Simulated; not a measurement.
# 1T-SnS2 monolayer in a perpendicular field, part 2 of 4

Wanted: the out-of-plane response of the 1T-SnS2 monolayer. A positive field points along +c.

Plane-wave DFT, r2SCAN-D4, built-in PAW (set soft_1); PAW set soft_1 (the session's first sound run).

So far. Step 2 (Relaxation): The lattice constant a goes from 3.700 to 3.660 Å.

### 3. Atoms held, field 0

A sawtooth potential applies the field, turning back in the middle of the vacuum. With the dipole correction the typed value is the field outside the slab. The induced dipole is small, so the SCF threshold is tight.

The cell differs from the one that the last finished run ended in (c 34.615 → 20.928 Å).

Input file input.yaml:

```yaml
crystal:
  lattice:
    - [3.6595936231, 0.0, 0.0]
    - [-1.8297968115, 3.1693010451, 0.0]
    - [0.0, 0.0, 20.928363052]
  atoms:
    - { symbol: S, position: [0.6666666667, 0.3333333333, 0.4300384114] }
    - { symbol: Sn, position: [0.0, 0.0, 0.5] }
    - { symbol: S, position: [0.3333333333, 0.6666666667, 0.5699615886] }
kpoints:
  mp_grid: { grid: [18, 18, 1] }
  band_path:
    path: [[0, 0, 0], [0.5, 0, 0], [0.33333333, 0.33333333, 0], [0, 0, 0]]
    npoints: 16
hamiltonian:
  xc: r2scan
  dispersion: d4
  pseudopotentials: { kind: paw, paw: { folder: soft_1 } }
scf:
  occupations: { method: fermi_dirac, width: 0.02585 }
  convergence: { dr2_threshold: 1.0e-10 }
efield:
  axis: 3
  dipole_correction: true
  ramp_position: 0.97
  ramp_width: 0.06
  amplitude: 0
output:
  dos: { projected: true, e_range: [-6, 5] }
  bader: true
  write_potential: true
  write_density: true
  volumetric_format: npy
  elf: true
```

The run is started by

```
dft run input.yaml --threads 4 --pin off --max-ram 6144MiB --backend cpu --events-out ev --progress --plain --runs-dir out
```

Numbers of over 12 decimals in the logs are rounded to 6 here.

The program printed:

```text
[...]
Crystal: 3 atoms, lattice volume = 242.735 Å³
Basis set: ecut = 500 eV, 6221 PW (Γ), exchange–correlation on 108×108×640 points (64 copies of the dense FFT grid, shifted against one another)
Bands: 17, of which v1, the nominal top of the filled ones, is band 13 counted from 1 (12 counted from 0)
Symmetry: 6 space group operations
k-points: 37 of 324 (time reversal used)
[...]
SCF iter   1: F=—  HF=-7852.262244 eV  |F-HF|=—  |Δ(HF+E_count)|=         —  Δρ=2.20e-2  dr2=1.74e0  dr2_τ=4.31e-2  ethr=3.10e-3  p=0.000 e·Å  D=1.56e-14 V/Å  ΔV_dip=-0.00 eV  dr2_dipole=6.23e-10  V_vac-E_F(+/−)=6.56/6.56 eV  ⟨swp⟩=11.6  Hψ=5176  notcnv=0
efield: sawtooth ramp at fractional position 0.9700 (set: `efield.ramp_position`, or a place that a band, a saddle search or an elastic batch's reference lends), width 0.0600; the density the first Hamiltonian is built on has a dipole p = 0.000 e·Å; the dipole correction subtracts the counter field D = 1.56e-14 V/Å, which shifts the + side's vacuum level by -0.00 eV against the − side's; the planar-averaged density in the ramp window peaks in size at 6.0e-7 e/Å³
[...]
SCF iter   2: F=—  HF=-7852.043185 eV  |F-HF|=—  |Δ(HF+E_count)|=   2.19e-1  Δρ=1.05e-2  dr2=3.25e-1  dr2_τ=1.63e-2  ethr=3.10e-3  p=0.000 e·Å  D=1.52e-5 V/Å  ΔV_dip=-0.00 eV  dr2_dipole=1.05e-8  V_vac-E_F(+/−)=6.54/6.54 eV  ⟨swp⟩=4.0  Hψ=1933  notcnv=0
[...]
SCF iter  12: F=-7852.014836 eV  HF=-7852.014836 eV  |F-HF|=5.91e-11  |Δ(HF+E_count)|=  2.27e-11  Δρ=9.62e-8  dr2=7.71e-11  dr2_τ=1.42e-12  ethr=1.00e-12  p=0.000 e·Å  D=4.81e-8 V/Å  ΔV_dip=-0.00 eV  dr2_dipole=5.64e-14  V_vac-E_F(+/−)=6.11/6.11 eV  ⟨swp⟩=5.1  Hψ=2411  notcnv=0
SCF 1 converged in 12 iterations: F = -7852.014836 eV  dr2 = 7.71e-11
[...]
NSCF: frozen V_eff on 49 k-points
efield: sawtooth ramp at fractional position 0.9700 (kept from the solve that this one continues, or follows in the run), width 0.0600; the density the first Hamiltonian is built on has a dipole p = 0.000 e·Å; the dipole correction subtracts the counter field D = 4.81e-8 V/Å, which shifts the + side's vacuum level by -0.00 eV against the − side's; the planar-averaged density in the ramp window peaks in size at 6.2e-7 e/Å³
[...]
SCF converged after 12 iterations
Free energy (F): -7852.014836 eV
[...]
Internal energy: -7852.014836 eV  (E = F + TS)
E sigma→0 (E₀):  -7852.014836 eV
Fermi energy:    -2.416029 eV
Dipole field:    D = -0.000000 V/Å  (p = -0.000000 e·Å, saw-weighted, corrected)
Work function:   Φ+ = 6.1125 eV   Φ− = 6.1125 eV
Levels:          The Fermi level and band energies are counted from a zero that moves with the ramp; work functions are not
[...]
--- Band table (eV; the first three rows and the last of 37) ---
  k-point 0: bands = [... 9 lower, -3.9319, -3.9319, -3.5247, -3.5247, -0.4324, 0.9834, 2.5138, 2.5138]
  k-point 1: bands = [... 9 lower, -4.1900, -4.0522, -3.6480, -3.4781, -0.2884, 1.1812, 2.4529, 2.5991]
  k-point 2: bands = [... 9 lower, -4.3097, -4.1810, -4.0132, -3.4260, -0.0360, 1.5828, 2.4709, 2.8319]
  k-point 36: bands = [... 9 lower, -7.0575, -6.6462, -4.0418, -4.0418, -0.2697, 3.4196, 3.4196, 4.8374]
--- Bader charges: 3 sites ---
  site symbol  charge [e]  shift [e]
     0      S     -0.8504     0.0021
     1     Sn      1.7009     0.0041
     2      S     -0.8505     0.0021
  estimated error of the sums over rays = 4.9e-4 e
```

It took 24 s on 4 threads of Arm Neoverse V1, shared host; peak memory 0.92 GiB; 91 s of CPU time.

This step gave:

| Property | Result |
| --- | --- |
| dipole along the normal | -3.25e-7 e·Å |
| gap along the path | 1.971 eV |
| smallest direct gap along the path | 2.224 eV |
| ionisation energy, upper face | 7.114 eV |
| electron affinity, upper face | 5.143 eV |
| gap, the smaller of path and mesh | 1.971 eV |

Running mean over a fixed 2.7 Å (it still follows the layers) of the planar mean; the ramp of the sawtooth is left out. Table of electron's electrostatic potential energy less the Fermi level by z:

| z (Å) | electron's electrostatic potential energy less the Fermi level (eV) |
| --- | --- |
| 3.0 | 6.11 |
| 3.5 | 6.11 |
| 4.0 | 6.11 |
| 4.5 | 6.11 |
| 5.0 | 6.11 |
| 5.5 | 6.11 |
| 6.0 | 6.09 |
| 6.5 | 5.98 |
| 7.0 | 5.45 |
| 7.5 | 3.83 |
| 8.0 | 1.67 |
| 8.5 | -0.537 |
| 9.0 | -2.76 |
| 9.5 | -4.72 |
| 10.0 | -5.93 |
| 10.5 | -6.12 |
| 11.0 | -5.85 |
| 11.5 | -4.45 |
| 12.0 | -2.46 |
| 12.5 | -0.213 |
| 13.0 | 1.99 |
| 13.5 | 4.12 |
| 14.0 | 5.60 |
| 14.5 | 6.01 |
| 15.0 | 6.09 |
| 15.5 | 6.11 |
| 16.0 | 6.11 |
| 16.5 | 6.11 |
| 17.0 | 6.11 |
| 17.5 | 6.11 |
| 18.0 | 6.11 |

The density of states has structure finer than the step of the table below, so its rows give means over 0.25 eV, whole bins alone (the curve runs from -6 to 2.96 eV). Peaks (eV: height): -4.950: 3.29, -3.050: 7.86, -1.750: 7.40, -1.590: 7.40, -1.480: 14.4, -1.290: 11.6, 2.130: 7.55.

Density of states against energy, zero at the Fermi level of the run, which the smearing sets inside the gap; means over each step:

| energy (eV) | density of states (states/eV a cell) |
| --- | --- |
| -5.75 | 0.302 |
| -5.50 | 0.258 |
| -5.25 | 1.39 |
| -5.00 | 2.10 |
| -4.75 | 1.17 |
| -4.50 | 1.25 |
| -4.25 | 1.27 |
| -4.00 | 1.57 |
| -3.75 | 1.76 |
| -3.50 | 2.13 |
| -3.25 | 2.43 |
| -3.00 | 3.13 |
| -2.75 | 1.40 |
| -2.50 | 1.13 |
| -2.25 | 0.949 |
| -2.00 | 1.98 |
| -1.75 | 3.93 |
| -1.50 | 6.11 |
| -1.25 | 5.46 |
| -1.00 | 1.27 |
| -0.75 | 0 |
| -0.50 | 0 |
| -0.25 | 0 |
| 0.00 | 0 |
| 0.25 | 0 |
| 0.50 | 0 |
| 0.75 | 0 |
| 1.00 | 0.335 |
| 1.25 | 0.721 |
| 1.50 | 0.858 |
| 1.75 | 1.08 |
| 2.00 | 2.09 |
| 2.25 | 2.13 |
| 2.50 | 1.03 |
| 2.75 | 0 |

Projected DOS per atom over height of the atomic layer and energy from the Fermi level. Layers: S Sn S from below.

Values in states/eV, 22 rows by 3 columns, each cell a mean:
```
0.00 0.00 0.00
0.38 0.62 0.38
0.54 0.79 0.54
0.24 0.37 0.24
0.16 0.24 0.16
0.00 0.00 0.00
0.00 0.00 0.00
0.00 0.00 0.00
0.00 0.00 0.00
0.23 0.00 0.23
2.57 0.06 2.57
2.10 0.12 2.10
0.61 0.13 0.61
0.47 0.19 0.47
1.05 0.42 1.05
0.89 0.52 0.89
0.66 0.43 0.66
0.50 0.35 0.50
0.41 0.31 0.41
0.63 0.57 0.63
0.26 0.25 0.26
0.20 0.12 0.20
```
Columns: height of the atomic layer (Å) from 9 to 11.9; rows upwards: energy from the Fermi level (eV) from -5.96 to 2.95.

The electronic bands at the labelled points (eV, zero at the Fermi level of the run, which the smearing sets inside the gap):

| point | band 10 | band 11 | band 12 | band 13 | band 14 | band 15 | band 16 | band 17 |
| --- | --- | --- | --- | --- | --- | --- | --- | --- |
| Γ | -1.52 | -1.52 | -1.11 | -1.11 | 1.98 | 3.40 | 4.93 | 4.93 |
| halfway | -2.73 | -2.65 | -1.59 | -1.06 | 2.03 | 4.56 | 5.85 | 6.01 |
| M | -3.35 | -3.03 | -1.48 | -1.25 | 0.97 | 4.34 | 5.88 | 6.04 |
| halfway | -4.15 | -3.35 | -1.72 | -1.43 | 1.76 | 5.46 | 5.84 | 6.32 |
| K | -4.64 | -4.23 | -1.63 | -1.63 | 2.15 | 5.84 | 5.84 | 7.25 |
| halfway | -3.74 | -2.29 | -1.81 | -1.32 | 2.35 | 5.17 | 5.69 | 5.98 |
| Γ | -1.52 | -1.52 | -1.11 | -1.11 | 1.98 | 3.40 | 4.93 | 4.93 |

The electronic bands as a text plot (rows in eV, shown from -8.0 to 4.9 only):

```
    4.7 |++++    +++++++++     +++                     ++++++++++
    4.1 |   +++++         +++++                           +++
    3.6 |+++                                                 ++++
    3.0 |
    2.5 |   +++++                                ++++++++++++
    2.0 |+++     ++++              ++++++++++++++            ++++
    1.4 |            ++++       +++
    0.9 |                +++++++
    0.3 |
   -0.2 |
   -0.7 |    ***
   -1.3 |****   ***********************   ***********************
   -1.8 |************             *******************************
   -2.4 |   *  ****                                ***    ***
   -2.9 |    ***   ***************              ***      ***
   -3.4 |       *        ******** ***        ***      ***
   -4.0 |        ***             *** ********   *******
   -4.5 |           **              ************ ***
   -5.1 |             ****        *****     *****
   -5.6 |***              ********                             **
   -6.1 |   ********                                  *********
   -6.7 |           **                             ***
   -7.2 |             ***                       ***
   -7.8 |                ***********************
         Γ                   M           K                      Γ
```

ELF in the ca plane at fractional y = 0.000, with atoms of Sn within 0.2 Å of it. It is the smooth field of the valence electrons, not physical close to the nuclei.

Ten even steps from '0' (0.00) to '9' (0.76), each cell a mean:
```
00000000000000000000122000122100000000000000
00000000000000000012333212233210000000000000
00000000000000001346764323367654200000000000
00000000000000013689987423589987520000000000
00000000000000025799997412589998631000000000
00000000000000014799997422589998631000000000
00000000000000002468886323478875310000000000
00000000000000000124553322345432100000000000
00000000000000000001222100222100000000000000
00000000000000000000122000121000000000000000
```
Columns run along c (16.0 Å, from fractional 0.08 to 0.85 of the cell), rows up along a (3.7 Å). Atoms in or near the plane, at fractional coordinates: Sn at (0.50, 0.00).

Valence density in the ca plane at fractional y = 0.000, with atoms of Sn within 0.2 Å of it. It is the smooth field of the valence electrons, not physical close to the nuclei.

Ten steps, logarithmic in the rise over the least value, from '0' (0 e/Å³) to '9' (11 e/Å³), each cell a mean:
```
00000000000000000000125899631000000000000000
00000000000000000001123576421100000000000000
00000000000000000011222333222110000000000000
00000000000000000012222222222211000000000000
00000000000000000012332211223221000000000000
00000000000000000012232211223221000000000000
00000000000000000011222222222210000000000000
00000000000000000001123455322110000000000000
00000000000000000000124788521100000000000000
00000000000000000000125899731000000000000000
```
Columns run along c (16.0 Å, from fractional 0.08 to 0.85 of the cell), rows up along a (3.7 Å). Atoms in or near the plane, at fractional coordinates: Sn at (0.50, 0.00).

Electrostatic potential energy in the ca plane at fractional y = 0.000, with atoms of Sn within 0.2 Å of it. With pseudopotentials it is smooth inside the atoms' cores, unlike the true potential.

Values in eV, 6 rows by 16 columns, each cell a mean:
```
  4   4   4   4   4   4   3  -2 -18 -18  -2   3   4   4   4   4
  4   4   4   4   4   4   3  -1 -12 -12  -1   3   4   4   4   4
  4   4   4   4   4   4   2  -3  -2  -2  -3   2   4   4   4   4
  4   4   4   4   4   4   2  -2  -3  -3  -2   2   4   4   4   4
  4   4   4   4   4   4   3  -1 -17 -17  -1   3   4   4   4   4
  4   4   4   4   4   4   3  -3 -15 -15  -3   3   4   4   4   4
```
Columns run along c (16.0 Å, from fractional 0.08 to 0.85 of the cell; values clipped at the 3rd and 97th percentile), rows up along a (3.7 Å). Atoms in or near the plane, at fractional coordinates: Sn at (0.50, 0.00).

The gap is 1.97 eV, with the valence edge 7.11 eV and the conduction edge 5.14 eV under the upper vacuum level.

### 4. Atoms held, field 0.1 V/Å

input.yaml, as its differences from that of step 3:

```diff
@@ -24,8 +24,6 @@
   dipole_correction: true
-  ramp_position: 0.97
-  ramp_width: 0.06
-  amplitude: 0
+  ramp_position: 0.9403
+  ramp_width: 0.1195
+  amplitude: 0.1
 output:
-  dos: { projected: true, e_range: [-6, 5] }
-  bader: true
   write_potential: true
@@ -33,2 +31 @@
   volumetric_format: npy
-  elf: true
```

The program printed:

```text
[...]
Crystal: 3 atoms, lattice volume = 242.735 Å³
Basis set: ecut = 500 eV, 6221 PW (Γ), exchange–correlation on 108×108×640 points (64 copies of the dense FFT grid, shifted against one another)
Bands: 17, of which v1, the nominal top of the filled ones, is band 13 counted from 1 (12 counted from 0)
Symmetry: 6 space group operations
k-points: 37 of 324 (time reversal used)
[...]
--- Band table (eV; the first three rows and the last of 37) ---
  k-point 0: bands = [... 9 lower, -3.9326, -3.9326, -3.5248, -3.5248, -0.4331, 0.9830, 2.5133, 2.5133]
  k-point 1: bands = [... 9 lower, -4.1903, -4.0528, -3.6483, -3.4784, -0.2890, 1.1808, 2.4516, 2.5986]
  k-point 2: bands = [... 9 lower, -4.3103, -4.1815, -4.0135, -3.4264, -0.0366, 1.5823, 2.4683, 2.8315]
  k-point 36: bands = [... 9 lower, -7.0559, -6.6466, -4.0494, -4.0350, -0.2701, 3.4133, 3.4245, 4.8368]
[key lines of the parts left out:]
SCF converged after 12 iterations
Free energy (F): -7852.016338 eV
Fermi energy:    -2.416441 eV
Dipole field:    D = 0.022391 V/Å  (p = 0.030036 e·Å, saw-weighted, corrected)
```

Elapsed: 18 s, on 4 threads; peak memory 0.93 GiB.

The dipole is 0.0300 e·Å, and the gap 1.971 eV.

### 5. Atoms held, field -0.1 V/Å

input.yaml, as its differences from that of step 4:

```diff
@@ -26,3 +26,3 @@
   ramp_width: 0.1195
-  amplitude: 0.1
+  amplitude: -0.1
 output:
```

The program printed:

```text
[...]
Crystal: 3 atoms, lattice volume = 242.735 Å³
Basis set: ecut = 500 eV, 6221 PW (Γ), exchange–correlation on 108×108×640 points (64 copies of the dense FFT grid, shifted against one another)
Bands: 17, of which v1, the nominal top of the filled ones, is band 13 counted from 1 (12 counted from 0)
Symmetry: 6 space group operations
k-points: 37 of 324 (time reversal used)
[...]
--- Band table (eV; the first three rows and the last of 37) ---
  k-point 0: bands = [... 9 lower, -3.9325, -3.9325, -3.5247, -3.5247, -0.4329, 0.9831, 2.5135, 2.5135]
  k-point 1: bands = [... 9 lower, -4.1901, -4.0527, -3.6481, -3.4782, -0.2889, 1.1809, 2.4517, 2.5988]
  k-point 2: bands = [... 9 lower, -4.3102, -4.1813, -4.0134, -3.4262, -0.0365, 1.5824, 2.4685, 2.8317]
  k-point 36: bands = [... 9 lower, -7.0558, -6.6464, -4.0492, -4.0349, -0.2700, 3.4135, 3.4247, 4.8370]
[key lines of the parts left out:]
SCF converged after 12 iterations
Free energy (F): -7852.016338 eV
Fermi energy:    -2.416279 eV
Dipole field:    D = -0.022391 V/Å  (p = -0.030036 e·Å, saw-weighted, corrected)
```

Run time: 18 s. Hardware: 4 threads; peak memory 0.93 GiB.

The dipole is -0.0300 e·Å, and the gap 1.971 eV.

### 6. Atoms held, field 0.2 V/Å

input.yaml, as its differences from that of step 5:

```diff
@@ -26,3 +26,3 @@
   ramp_width: 0.1195
-  amplitude: -0.1
+  amplitude: 0.2
 output:
```

The program printed:

```text
[...]
Crystal: 3 atoms, lattice volume = 242.735 Å³
Basis set: ecut = 500 eV, 6221 PW (Γ), exchange–correlation on 108×108×640 points (64 copies of the dense FFT grid, shifted against one another)
Bands: 17, of which v1, the nominal top of the filled ones, is band 13 counted from 1 (12 counted from 0)
Symmetry: 6 space group operations
k-points: 37 of 324 (time reversal used)
[...]
--- Band table (eV; the first three rows and the last of 37) ---
  k-point 0: bands = [... 9 lower, -3.9347, -3.9347, -3.5252, -3.5252, -0.4349, 0.9819, 2.5121, 2.5121]
  k-point 1: bands = [... 9 lower, -4.1909, -4.0546, -3.6490, -3.4790, -0.2908, 1.1796, 2.4468, 2.5974]
  k-point 2: bands = [... 9 lower, -4.3119, -4.1827, -4.0142, -3.4272, -0.0382, 1.5808, 2.4593, 2.8303]
  k-point 36: bands = [... 9 lower, -7.0552, -6.6477, -4.0577, -4.0289, -0.2714, 3.4057, 3.4282, 4.8354]
[key lines of the parts left out:]
SCF converged after 12 iterations
Free energy (F): -7852.020844 eV
Fermi energy:    -2.417540 eV
Dipole field:    D = 0.044786 V/Å  (p = 0.060078 e·Å, saw-weighted, corrected)
```

Run time: 19 s. Hardware: 4 threads; peak memory 0.93 GiB.

The dipole is 0.0601 e·Å, and the gap 1.970 eV.

### 7. Atoms held, field -0.2 V/Å

input.yaml, as its differences from that of step 6:

```diff
@@ -26,3 +26,3 @@
   ramp_width: 0.1195
-  amplitude: 0.2
+  amplitude: -0.2
 output:
```

The program printed:

```text
[...]
Crystal: 3 atoms, lattice volume = 242.735 Å³
Basis set: ecut = 500 eV, 6221 PW (Γ), exchange–correlation on 108×108×640 points (64 copies of the dense FFT grid, shifted against one another)
Bands: 17, of which v1, the nominal top of the filled ones, is band 13 counted from 1 (12 counted from 0)
Symmetry: 6 space group operations
k-points: 37 of 324 (time reversal used)
[...]
--- Band table (eV; the first three rows and the last of 37) ---
  k-point 0: bands = [... 9 lower, -3.9343, -3.9343, -3.5249, -3.5249, -0.4345, 0.9822, 2.5124, 2.5124]
  k-point 1: bands = [... 9 lower, -4.1906, -4.0543, -3.6486, -3.4787, -0.2905, 1.1800, 2.4471, 2.5977]
  k-point 2: bands = [... 9 lower, -4.3116, -4.1823, -4.0139, -3.4269, -0.0379, 1.5812, 2.4596, 2.8306]
  k-point 36: bands = [... 9 lower, -7.0549, -6.6474, -4.0573, -4.0286, -0.2711, 3.4061, 3.4286, 4.8357]
[key lines of the parts left out:]
SCF converged after 12 iterations
Free energy (F): -7852.020844 eV
Fermi energy:    -2.417215 eV
Dipole field:    D = -0.044786 V/Å  (p = -0.060077 e·Å, saw-weighted, corrected)
```

Elapsed: 19 s, on 4 threads; peak memory 0.93 GiB; 70 s of CPU time.

The dipole is -0.0601 e·Å, and the gap 1.970 eV.

### 8. Atoms held, field 0.35 V/Å

input.yaml, as its differences from that of step 7:

```diff
@@ -24,6 +24,8 @@
   dipole_correction: true
-  ramp_position: 0.9403
-  ramp_width: 0.1195
-  amplitude: -0.2
+  ramp_position: 0.9123
+  ramp_width: 0.1754
+  amplitude: 0.35
 output:
+  dos: { projected: true, e_range: [-6, 5] }
+  bader: true
   write_potential: true
@@ -31 +33,2 @@
   volumetric_format: npy
+  elf: true
```

The program printed:

```text
[...]
Crystal: 3 atoms, lattice volume = 242.735 Å³
Basis set: ecut = 500 eV, 6221 PW (Γ), exchange–correlation on 108×108×640 points (64 copies of the dense FFT grid, shifted against one another)
Bands: 17, of which v1, the nominal top of the filled ones, is band 13 counted from 1 (12 counted from 0)
Symmetry: 6 space group operations
k-points: 37 of 324 (time reversal used)
[...]
k-point 2: bands = [... 9 lower, -4.3158, -4.1855, -4.0158, -3.4292, -0.0424, 1.5771, 2.4077, 2.7071]
  k-point 36: bands = [... 9 lower, -7.0554, -6.6505, -4.0710, -4.0208, -0.2747, 3.3923, 3.4317, 4.8317]
--- Bader charges: 3 sites ---
  site symbol  charge [e]  shift [e]
     0      S     -0.8694     0.0020
     1     Sn      1.7007     0.0041
     2      S     -0.8314     0.0021
  estimated error of the sums over rays = 3.6e-4 e
[key lines of the parts left out:]
SCF converged after 13 iterations
Free energy (F): -7852.033236 eV
Fermi energy:    -2.420189 eV
Dipole field:    D = 0.078397 V/Å  (p = 0.105164 e·Å, saw-weighted, corrected)
```

Wall time 25 s (4 threads); peak memory 0.92 GiB.

The dipole is 0.105 e·Å, and the gap 1.969 eV.

(Continued in part 3 of 4.)

[Logs are printed without paths, hosts, clocks, repeated set-up lines and the standing remarks that a program may print on its own settings, such as how far it seeks lower states.]

[Hosts, paths, dates, database ids (printed as entryN), source tags and the programs' standing remarks are cut or masked in the printed files.]

[Maps of the electrostatic potential energy from the program leave out the sawtooth potential of an applied field or a dipole correction, so their vacuum need not be flat; planar profiles and work functions include it.]
